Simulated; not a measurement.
## Random alloy of the monoclinic HfO2 with Si on Hf sites line, x = 0.0938 (96 atoms) under strain

How stiff is random alloy of the monoclinic HfO2 with Si on Hf sites line, x = 0.0938 (96 atoms), and how do its levels respond to strain?

Method: Kohn-Sham DFT, r2SCAN, PAW (set soft_2), plane waves.

## 1. The starting structure

The cell holds 96 atoms: 29 Hf, 64 O and 3 Si. Its edges and angles: a = 10.212 Å, b = 10.312 Å, c = 10.570 Å, α = 90.0°, β = 99.6°, γ = 90.0°. It derives from HfO2 (monoclinic HfO2 with Si on Hf sites) and SiO2, repeated 2×2×2. Monoclinic HfO2 with Si on Hf sites: 96 atoms, 3 of 32 Hf sites given to Si at random, cell and internal coordinates interpolated linearly between the end members (Vegard's rule); not relaxed, displaced by a Gaussian of 0.02 Å. Lattice constants are starting values near those of PBE.

What the set-up can't give: Sampling is at Γ alone. No spin–orbit coupling is included, so levels derived from the heavy atoms are approximate.

## 2. Single point at the start

The forces at the start show how far the geometry lies from a minimum of this functional.

input.yaml

```yaml
crystal:
  lattice:
    - [10.21236, 0.0, 0.0]
    - [0.0, 10.3117, 0.0]
    - [-1.76274, 0.0, 10.42197]
  atoms:
    - { symbol: Hf, position: [0.14076, 0.01866, 0.10299] }
    - { symbol: Hf, position: [0.35939, 0.27153, 0.14158] }
    - { symbol: Hf, position: [0.36577, 0.47867, 0.39661] }
    - { symbol: Hf, position: [0.13658, 0.23299, 0.35005] }
    - { symbol: O, position: [0.03674, 0.16526, 0.17568] }
    - { symbol: O, position: [0.46056, 0.41567, 0.07482] }
    - { symbol: O, position: [0.46272, 0.33513, 0.32439] }
    - { symbol: O, position: [0.03941, 0.08575, 0.42446] }
    - { symbol: O, position: [0.22622, 0.37767, 0.23976] }
    - { symbol: O, position: [0.27384, 0.12848, 0.01102] }
    - { symbol: O, position: [0.27392, 0.12023, 0.25868] }
    - { symbol: O, position: [0.22284, 0.3697, 0.48998] }
    - { symbol: Hf, position: [0.13611, 0.0203, 0.60719] }
    - { symbol: Hf, position: [0.36341, 0.26948, 0.6443] }
    - { symbol: Hf, position: [0.3608, 0.48343, 0.8961] }
    - { symbol: Hf, position: [0.1372, 0.23052, 0.85803] }
    - { symbol: O, position: [0.03733, 0.1672, 0.67408] }
    - { symbol: O, position: [0.46219, 0.41378, 0.57583] }
    - { symbol: O, position: [0.46287, 0.33514, 0.82811] }
    - { symbol: O, position: [0.03912, 0.08455, 0.9252] }
    - { symbol: O, position: [0.22319, 0.38143, 0.74098] }
    - { symbol: O, position: [0.27489, 0.12995, 0.50985] }
    - { symbol: O, position: [0.27844, 0.12395, 0.76419] }
    - { symbol: O, position: [0.2216, 0.3682, 0.98903] }
    - { symbol: Hf, position: [0.13817, 0.52155, 0.10461] }
    - { symbol: Hf, position: [0.35856, 0.76926, 0.14759] }
    - { symbol: Hf, position: [0.36263, 0.98163, 0.39557] }
    - { symbol: Hf, position: [0.13749, 0.73051, 0.35479] }
    - { symbol: O, position: [0.03717, 0.66623, 0.17221] }
    - { symbol: O, position: [0.46411, 0.91624, 0.07867] }
    - { symbol: O, position: [0.46522, 0.83436, 0.32578] }
    - { symbol: O, position: [0.03577, 0.58482, 0.42365] }
    - { symbol: O, position: [0.22362, 0.87908, 0.23881] }
    - { symbol: O, position: [0.27727, 0.62813, 0.01235] }
    - { symbol: O, position: [0.27593, 0.62215, 0.2579] }
    - { symbol: O, position: [0.22452, 0.87244, 0.48817] }
    - { symbol: Hf, position: [0.13677, 0.51991, 0.60136] }
    - { symbol: Hf, position: [0.36258, 0.77149, 0.64435] }
    - { symbol: Hf, position: [0.36292, 0.9776, 0.89593] }
    - { symbol: Hf, position: [0.13472, 0.73233, 0.85478] }
    - { symbol: O, position: [0.03737, 0.6645, 0.67594] }
    - { symbol: O, position: [0.46726, 0.9124, 0.57887] }
    - { symbol: O, position: [0.46579, 0.83466, 0.8242] }
    - { symbol: O, position: [0.03849, 0.58365, 0.92234] }
    - { symbol: O, position: [0.22235, 0.88007, 0.74152] }
    - { symbol: O, position: [0.2739, 0.63001, 0.5078] }
    - { symbol: O, position: [0.27701, 0.62109, 0.75964] }
    - { symbol: O, position: [0.22455, 0.87269, 0.99144] }
    - { symbol: Si, position: [0.63881, 0.02012, 0.10415] }
    - { symbol: Hf, position: [0.86369, 0.2703, 0.14731] }
    - { symbol: Hf, position: [0.86199, 0.47543, 0.39799] }
    - { symbol: Hf, position: [0.642, 0.23101, 0.35381] }
    - { symbol: O, position: [0.53674, 0.16577, 0.17353] }
    - { symbol: O, position: [0.96047, 0.415, 0.07459] }
    - { symbol: O, position: [0.96365, 0.33342, 0.32745] }
    - { symbol: O, position: [0.53673, 0.08591, 0.42391] }
    - { symbol: O, position: [0.72858, 0.37532, 0.23876] }
    - { symbol: O, position: [0.77718, 0.1339, 0.00952] }
    - { symbol: O, position: [0.77603, 0.12056, 0.26256] }
    - { symbol: O, position: [0.72383, 0.37232, 0.48939] }
    - { symbol: Hf, position: [0.63542, 0.02046, 0.60497] }
    - { symbol: Hf, position: [0.86458, 0.26964, 0.64482] }
    - { symbol: Hf, position: [0.86345, 0.48062, 0.89654] }
    - { symbol: Hf, position: [0.63773, 0.2324, 0.85471] }
    - { symbol: O, position: [0.54095, 0.16815, 0.67476] }
    - { symbol: O, position: [0.95995, 0.41717, 0.57731] }
    - { symbol: O, position: [0.96446, 0.33603, 0.82573] }
    - { symbol: O, position: [0.53926, 0.08291, 0.92725] }
    - { symbol: O, position: [0.72134, 0.37559, 0.73683] }
    - { symbol: O, position: [0.7744, 0.12683, 0.51375] }
    - { symbol: O, position: [0.77523, 0.1184, 0.76214] }
    - { symbol: O, position: [0.72364, 0.3686, 0.99168] }
    - { symbol: Si, position: [0.63944, 0.51901, 0.1067] }
    - { symbol: Hf, position: [0.86267, 0.77299, 0.14696] }
    - { symbol: Hf, position: [0.8649, 0.98036, 0.39366] }
    - { symbol: Hf, position: [0.64248, 0.72909, 0.35362] }
    - { symbol: O, position: [0.53571, 0.66561, 0.17397] }
    - { symbol: O, position: [0.96399, 0.91728, 0.07994] }
    [... 12 atom lines left out ...]
    - { symbol: O, position: [0.96489, 0.83699, 0.82796] }
    - { symbol: O, position: [0.53845, 0.5823, 0.92183] }
    - { symbol: O, position: [0.72159, 0.88139, 0.73951] }
    - { symbol: O, position: [0.7781, 0.62748, 0.50916] }
    - { symbol: O, position: [0.77571, 0.62279, 0.76012] }
    - { symbol: O, position: [0.72497, 0.87103, 0.99034] }
kpoints:
  mp_grid: { grid: [1, 1, 1] }
hamiltonian:
  xc: r2scan
scf:
  occupations: { method: fixed }
output:
  forces: true
```

Started as:

```console
> dft run input.yaml --threads 4 --pin off --max-ram 8192MiB --backend cpu --events-out ev --progress --plain --runs-dir out
```

Numbers of over 12 decimals in the logs are rounded to 6 here.

The program printed:

```text
Engine: dft, x86_64-unknown-linux-gnu
Pseudopotentials: kind: paw
Pseudopotential: Hf, paw, valence charge 26, recommended cutoff 500 eV (meta_gga), Hf.paw
Pseudopotential: O, paw, valence charge 6, recommended cutoff 500 eV (meta_gga), O.paw
Pseudopotential: Si, paw, valence charge 4, recommended cutoff 500 eV (meta_gga), Si.paw
[... 6 lines on functional and potentials left out ...]
Crystal: 96 atoms, lattice volume = 1097.504 Å³
Basis set: ecut = 500 eV, 27867 PW (Γ), exchange–correlation on 300×320×320 points (64 copies of the dense FFT grid, shifted against one another)
Bands: 690, of which v1, the nominal top of the filled ones, is band 575 counted from 1 (574 counted from 0)
Symmetry: 1 space group operations
Space group: P1 (ITA 1), of the structure as read, at distance tolerance 1.0e-4 Å
k-points: 1
[... 10 lines on functional and potentials left out ...]
Initial density: superposition of atomic densities (neutral atoms: chi_scale 0, normalization atom), corrected by the library's trained network
Initial wavefunctions: pseudopotential atomic-orbital guess
Functional: x = r2scan, c = r2scan; τ floored in thin density (d = 2e-4 eV/Å³)
SCF iter   1: F=—  HF=-494738.546371 eV  |F-HF|=—  |Δ(HF+E_count)|=         —  Δρ=1.14e-2  dr2=1.54e0  dr2_τ=6.27e0  ethr=1.77e-3  ⟨swp⟩=5.0  Hψ=1873  notcnv=0  defer=113
preconditioner: auto → Resta (q_TF=auto, 2.750 Å⁻¹)  ε∞=4.9  [insulator: Δε(μ)=2.818 eV  Ē_g=18.809 eV  n_scr=398 (ndim 8)  ℏωp=37.0 eV  f_vac=0.071  ε∞_Penn≈4.9]
SCF iter   2: F=—  HF=-494740.095345 eV  |F-HF|=—  |Δ(HF+E_count)|=    1.55e0  Δρ=6.09e-3  dr2=3.84e-1  dr2_τ=4.04e-2  ethr=1.34e-4  ⟨swp⟩=2.0  Hψ=1344  notcnv=0  defer=113
SCF iter   3: F=—  HF=-494740.053553 eV  |F-HF|=—  |Δ(HF+E_count)|=   4.18e-2  Δρ=3.59e-3  dr2=8.48e-2  dr2_τ=1.18e-2  ethr=3.34e-5  ⟨swp⟩=2.0  Hψ=978  notcnv=0  defer=113
SCF iter   4: F=—  HF=-494740.043237 eV  |F-HF|=—  |Δ(HF+E_count)|=   1.03e-2  Δρ=9.32e-4  dr2=8.76e-3  dr2_τ=1.45e-3  ethr=7.37e-6  ⟨swp⟩=3.0  Hψ=980  notcnv=0  defer=113
SCF iter   5: F=—  HF=-494740.042854 eV  |F-HF|=—  |Δ(HF+E_count)|=   3.82e-4  Δρ=2.69e-4  dr2=7.49e-4  dr2_τ=6.70e-5  ethr=7.62e-7  ⟨swp⟩=2.0  Hψ=1042  notcnv=0  defer=113
SCF iter   6: F=—  HF=-494740.042905 eV  |F-HF|=—  |Δ(HF+E_count)|=   5.10e-5  Δρ=1.21e-4  dr2=1.52e-4  dr2_τ=2.31e-5  ethr=6.51e-8  ⟨swp⟩=2.0  Hψ=1042  notcnv=0  defer=112
SCF iter   7: F=—  HF=-494740.042898 eV  |F-HF|=—  |Δ(HF+E_count)|=   6.93e-6  Δρ=3.42e-5  dr2=1.08e-5  dr2_τ=1.25e-6  ethr=1.32e-8  ⟨swp⟩=2.0  Hψ=1040  notcnv=0  defer=109
SCF iter   8: F=—  HF=-494740.040518 eV  |F-HF|=—  |Δ(HF+E_count)|=   2.38e-3  Δρ=1.44e-5  dr2=2.09e-6  dr2_τ=2.39e-7  ethr=9.40e-10  ⟨swp⟩=2.0  Hψ=1260  notcnv=0  defer=109
SCF iter   9: F=—  HF=-494740.040517 eV  |F-HF|=—  |Δ(HF+E_count)|=   2.56e-7  Δρ=5.90e-6  dr2=3.35e-7  dr2_τ=6.69e-8  ethr=1.81e-10  ⟨swp⟩=2.0  Hψ=1151  notcnv=0  defer=109
SCF iter  10: F=-494740.040517 eV  HF=-494740.040517 eV  |F-HF|=8.92e-8  |Δ(HF+E_count)|=   7.85e-8  Δρ=2.76e-6  dr2=7.18e-8  dr2_τ=1.39e-8  ethr=8.70e-12  ⟨swp⟩=5.0  Hψ=2418  notcnv=0
SCF 1 converged in 10 iterations: F = -494740.040517 eV  dr2 = 7.18e-8
  greatest PAW one-centre occupation: 0.999 electrons in one spin orbital (limit 2), on the Hf atom at site 39 (counted from 0), in its partial waves of l = 3
SCF converged after 10 iterations
Free energy (F): -494740.040517 eV
Harris-Foulkes:  -494740.040517 eV  (|F-HF|=8.92e-8)
Internal energy: -494740.040517 eV  (E = F + TS)
E sigma→0 (E₀):  -494740.040517 eV
Fermi energy:    13.186500 eV
--- Per-component energies (eV) ---
  E_band       = -1173.118309
  E_kinetic    = 23652.268479
  E_local      = -191016.165950  (includes V_loc(G=0)·N_el)
  E_nonlocal   = -33069.962433
  E_hartree    = 87479.882024
  E_xc         = -13087.846299
  E_vxc        = -15435.831563  (∫ρ·V_xc dr)
  E_paw        = -213405.319735  (= ΣΔE_a)
  E_vpaw       = 38883.923068  (= ΣTr[D̂ρ^β])
  E_aug_tail   = 0.066353  (compensation charges beyond the density's cutoff)
  E_vtau       = 852.836515  (kinetic-family band-sum trace: ∫τ·v_τ [+ j·A + Jᵃ·Aᵃ] dr)
  E_ewald      = -155300.013573
  E_core_change = 7.050616  (= ΣΔE_core)
  E_smearing   = -0.000000  (= −TS)
  E_closure    = -0.000000  (closes the sum)
  Σ components = -494740.040517   (vs F -494740.040517, Δ=0.00e0)
--- Forces (eV/Å), atoms counted from 1 ---
  atom   1  Hf    -0.23580710     0.55876446     0.71873336
  atom   2  Hf     0.61754196    -0.64020026     0.78128984
  atom   3  Hf    -0.70860173     0.00415595    -0.44972264
  atom   4  Hf     0.84850429    -0.77877186     0.78823829
  atom   5  O     -0.30748112     0.00258409    -0.56611410
  atom   6  O      2.63801084     1.59641868     0.79375416
  atom   7  O      0.80780017    -0.59425656    -0.01642587
  atom   8  O     -0.90594661    -0.49566689    -0.18698302
  atom   9  O     -0.53550260     0.39936564    -0.35280800
  atom  10  O      0.44911877    -0.07741112    -0.06863401
  atom  11  O      0.32706664     0.01324982     0.17682276
  atom  12  O      0.20923516     0.45995447    -0.05131727
  atom  13  Hf     0.74246538     0.57958930    -0.49664158
  atom  14  Hf    -0.60290124    -0.06787481     0.95474657
[...]
atom  95  O     -0.29847091    -0.41311515    -0.41956767
  atom  96  O     -0.64349717     1.10488396     0.82247045
  max |Σ_I F_I| component: 9.02e-5 eV/Å
```

Elapsed: 50 s, on 4 threads of Intel Xeon Platinum 8375C at 2.90GHz (Ice Lake), shared host; peak memory 4 GiB.

In the SCF lines HF is the Harris–Foulkes energy and dr2 the Hartree energy of the density residual, in eV; the loop may stop once dr2 is under the threshold and the program's other checks hold. Hψ counts applications of the Hamiltonian.

The r.m.s. force at the start is 0.78 eV/Å.

## 3. Cell and atoms relaxed

The cell is relaxed with the atoms, since the starting lattice needn't suit this functional.

input.yaml

```yaml
crystal:
  lattice:
    - [10.21236, 0.0, 0.0]
    - [0.0, 10.3117, 0.0]
    - [-1.76274, 0.0, 10.42197]
  atoms:
    [... the 96 atom lines of step 2 ...]
kpoints:
  mp_grid: { grid: [1, 1, 1] }
hamiltonian:
  xc: r2scan
scf:
  occupations: { method: fixed }
output:
  forces: true
relax:
  f_tol: 0.05
  max_steps: 150
  cell: {}
```

The program printed:

```text
[...]
Crystal: 96 atoms, lattice volume = 1097.504 Å³
Basis set: ecut = 500 eV, 27867 PW (Γ), exchange–correlation on 300×320×320 points (64 copies of the dense FFT grid, shifted against one another)
Bands: 690, of which v1, the nominal top of the filled ones, is band 575 counted from 1 (574 counted from 0)
Symmetry: 1 space group operations
[...]
k-points: 1
[...]
SCF iter   1: F=—  HF=-494738.546373 eV  |F-HF|=—  |Δ(HF+E_count)|=         —  Δρ=1.14e-2  dr2=1.54e0  dr2_τ=6.27e0  ethr=1.77e-3  ⟨swp⟩=5.0  Hψ=1873  notcnv=0  defer=113
[...]
SCF iter   9: F=—  HF=-494740.040517 eV  |F-HF|=—  |Δ(HF+E_count)|=   2.57e-7  Δρ=5.90e-6  dr2=3.35e-7  dr2_τ=6.69e-8  ethr=1.82e-10  ⟨swp⟩=2.0  Hψ=1151  notcnv=0  defer=109
SCF iter  10: F=-494740.040517 eV  HF=-494740.040517 eV  |F-HF|=8.93e-8  |Δ(HF+E_count)|=   7.85e-8  Δρ=2.76e-6  dr2=7.18e-8  dr2_τ=1.39e-8  ethr=8.70e-12  ⟨swp⟩=5.0  Hψ=2418  notcnv=0
SCF 1 converged in 10 iterations: F = -494740.040517 eV  dr2 = 7.18e-8
[...]
relax step   1: F+E_penalty+E_count = -494740.04051729 eV  Δ(F+E_penalty+E_count) = +0.000e0 eV  max|allowed force component| = 2.732e0 eV/Å  Δτ_max = 0.0000 Å  P = -2.040 GPa  Ω = 1097.504 Å³  (10 SCF iters, dr2 threshold 1.00e-7 eV, accepted)
[... from here on, the SCF cycles and remarks between the steps are left out ...]
relax step   2: F+E_penalty+E_count = -494744.74430962 eV  Δ(F+E_penalty+E_count) = -4.704e0 eV  max|allowed force component| = 1.947e0 eV/Å  Δτ_max = 0.1988 Å  P = -1.988 GPa  Ω = 1082.637 Å³  energy of the carried Pulay correction = +7.525e-3 eV  (8 SCF iters, dr2 threshold 9.60e-6 eV, accepted)
relax step   3: F+E_penalty+E_count = -494747.47196700 eV  Δ(F+E_penalty+E_count) = -2.728e0 eV  max|allowed force component| = 1.503e0 eV/Å  Δτ_max = 0.2000 Å  P = -0.749 GPa  Ω = 1077.546 Å³  energy of the carried Pulay correction = +1.013e-2 eV  (8 SCF iters, dr2 threshold 9.60e-6 eV, accepted)
relax step   4: F+E_penalty+E_count = -494749.50749196 eV  Δ(F+E_penalty+E_count) = -2.036e0 eV  max|allowed force component| = 9.728e-1 eV/Å  Δτ_max = 0.1952 Å  P = +0.744 GPa  Ω = 1073.750 Å³  energy of the carried Pulay correction = +1.207e-2 eV  (7 SCF iters, dr2 threshold 9.60e-6 eV, accepted)
relax step   5: F+E_penalty+E_count = -494750.53323635 eV  Δ(F+E_penalty+E_count) = -1.026e0 eV  max|allowed force component| = 4.415e-1 eV/Å  Δτ_max = 0.2000 Å  P = +0.890 GPa  Ω = 1078.098 Å³  energy of the carried Pulay correction = +9.843e-3 eV  (8 SCF iters, dr2 threshold 9.60e-6 eV, accepted)
relax step   6: F+E_penalty+E_count = -494751.00712252 eV  Δ(F+E_penalty+E_count) = -4.739e-1 eV  max|allowed force component| = 3.019e-1 eV/Å  Δτ_max = 0.2000 Å  P = +0.309 GPa  Ω = 1085.777 Å³  energy of the carried Pulay correction = +5.928e-3 eV  (8 SCF iters, dr2 threshold 9.60e-6 eV, accepted)
relax step   7: F+E_penalty+E_count = -494751.09445034 eV  Δ(F+E_penalty+E_count) = -8.733e-2 eV  max|allowed force component| = 8.679e-2 eV/Å  Δτ_max = 0.1358 Å  P = +0.010 GPa  Ω = 1090.472 Å³  energy of the carried Pulay correction = +3.547e-3 eV  (7 SCF iters, dr2 threshold 5.70e-6 eV, accepted)
relax step   8: F+E_penalty+E_count = -494751.10066569 eV  Δ(F+E_penalty+E_count) = -6.215e-3 eV  max|allowed force component| = 2.978e-2 eV/Å  Δτ_max = 0.0267 Å  P = +0.015 GPa  Ω = 1090.711 Å³  energy of the carried Pulay correction = +3.426e-3 eV  (7 SCF iters, dr2 threshold 4.71e-7 eV, accepted)
relax step   9: F+E_penalty+E_count = -494751.09685469 eV  Δ(F+E_penalty+E_count) = +3.811e-3 eV  max|allowed force component| = 2.974e-2 eV/Å  Δτ_max = 0.0000 Å  P = +0.018 GPa  Ω = 1090.711 Å³  stress off target by 3.14e-2 GPa  SCF on the basis re-selected at this cell (its energy is not comparable with the rows above)  (6 SCF iters)
basis re-selected at this cell: Δ(F+E_penalty+E_count) = +3.811e-3 eV, ΔP = +0.004 GPa vs the last step (what re-selecting the basis moved, of the pressure what is left beyond the Pulay correction that the steps carried, after the strain that the cell walked since its last selection, [...]
SCF converged after 6 iterations
Free energy (F): -494751.096855 eV
[...]
Internal energy: -494751.096855 eV  (E = F + TS)
E sigma→0 (E₀):  -494751.096855 eV
Fermi energy:    13.183051 eV
[...]
Σ components = -494751.096855   (vs F -494751.096855, Δ=0.00e0)
--- Forces (eV/Å), atoms counted from 1 ---
  atom   1  Hf     0.01694273    -0.00432720     0.01498766
  atom   2  Hf     0.00333883    -0.02374552     0.01307536
  atom   3  Hf     0.00506614     0.00803174    -0.00863177
  atom   4  Hf     0.01020574    -0.00981841     0.00270700
[...]
atom  96  O      0.00423891    -0.01456554    -0.00975935
  max |Σ_I F_I| component: 8.52e-5 eV/Å
--- Stress (GPa, compression-positive) ---
        0.010989      -0.012571      -0.000515
       -0.012572       0.023499       0.001037
       -0.000513       0.001038       0.020647
  P = ⅓ Tr σ = 0.0184 GPa (0.184 kbar)
--- Relaxed structure (8 steps of the walk, 8 accepted, 1 SCFs on fresh bases) ---
  F+E_penalty+E_count = -494751.09685469 eV   max|allowed force component| = 2.974e-2 eV/Å   (the final SCF, on the basis selected at the relaxed cell)
  cell:  # Å, volume = 1090.7115 Å³
    - [10.170007, 0.101782, 0.015268]
    - [0.102773, 10.198937, 0.103879]
    - [-1.739848, 0.087421, 10.515107]
  atoms:
    - { symbol: Hf, position: [0.134156, 0.022168, 0.104144] }
    - { symbol: Hf, position: [0.368395, 0.265367, 0.141429] }
    - { symbol: Hf, position: [0.361074, 0.474342, 0.392751] }
    - { symbol: Hf, position: [0.134908, 0.232280, 0.349570] }
[...]
- { symbol: O, position: [0.731459, 0.858751, 0.981670] }
```

Wall time 5.9 min (4 threads); peak memory 4 GiB; 22 min of CPU time.

The relaxation converged after 8 steps, with a largest force component of 0.030 eV/Å.

[end of part 1 of 3]

[Logs are printed without paths, hosts, clocks, repeated set-up lines and the standing remarks that a program may print on its own settings, such as how far it seeks lower states.]

[Hosts, paths, dates, database ids (printed as entryN), source tags and the programs' standing remarks are cut or masked in the printed files.]
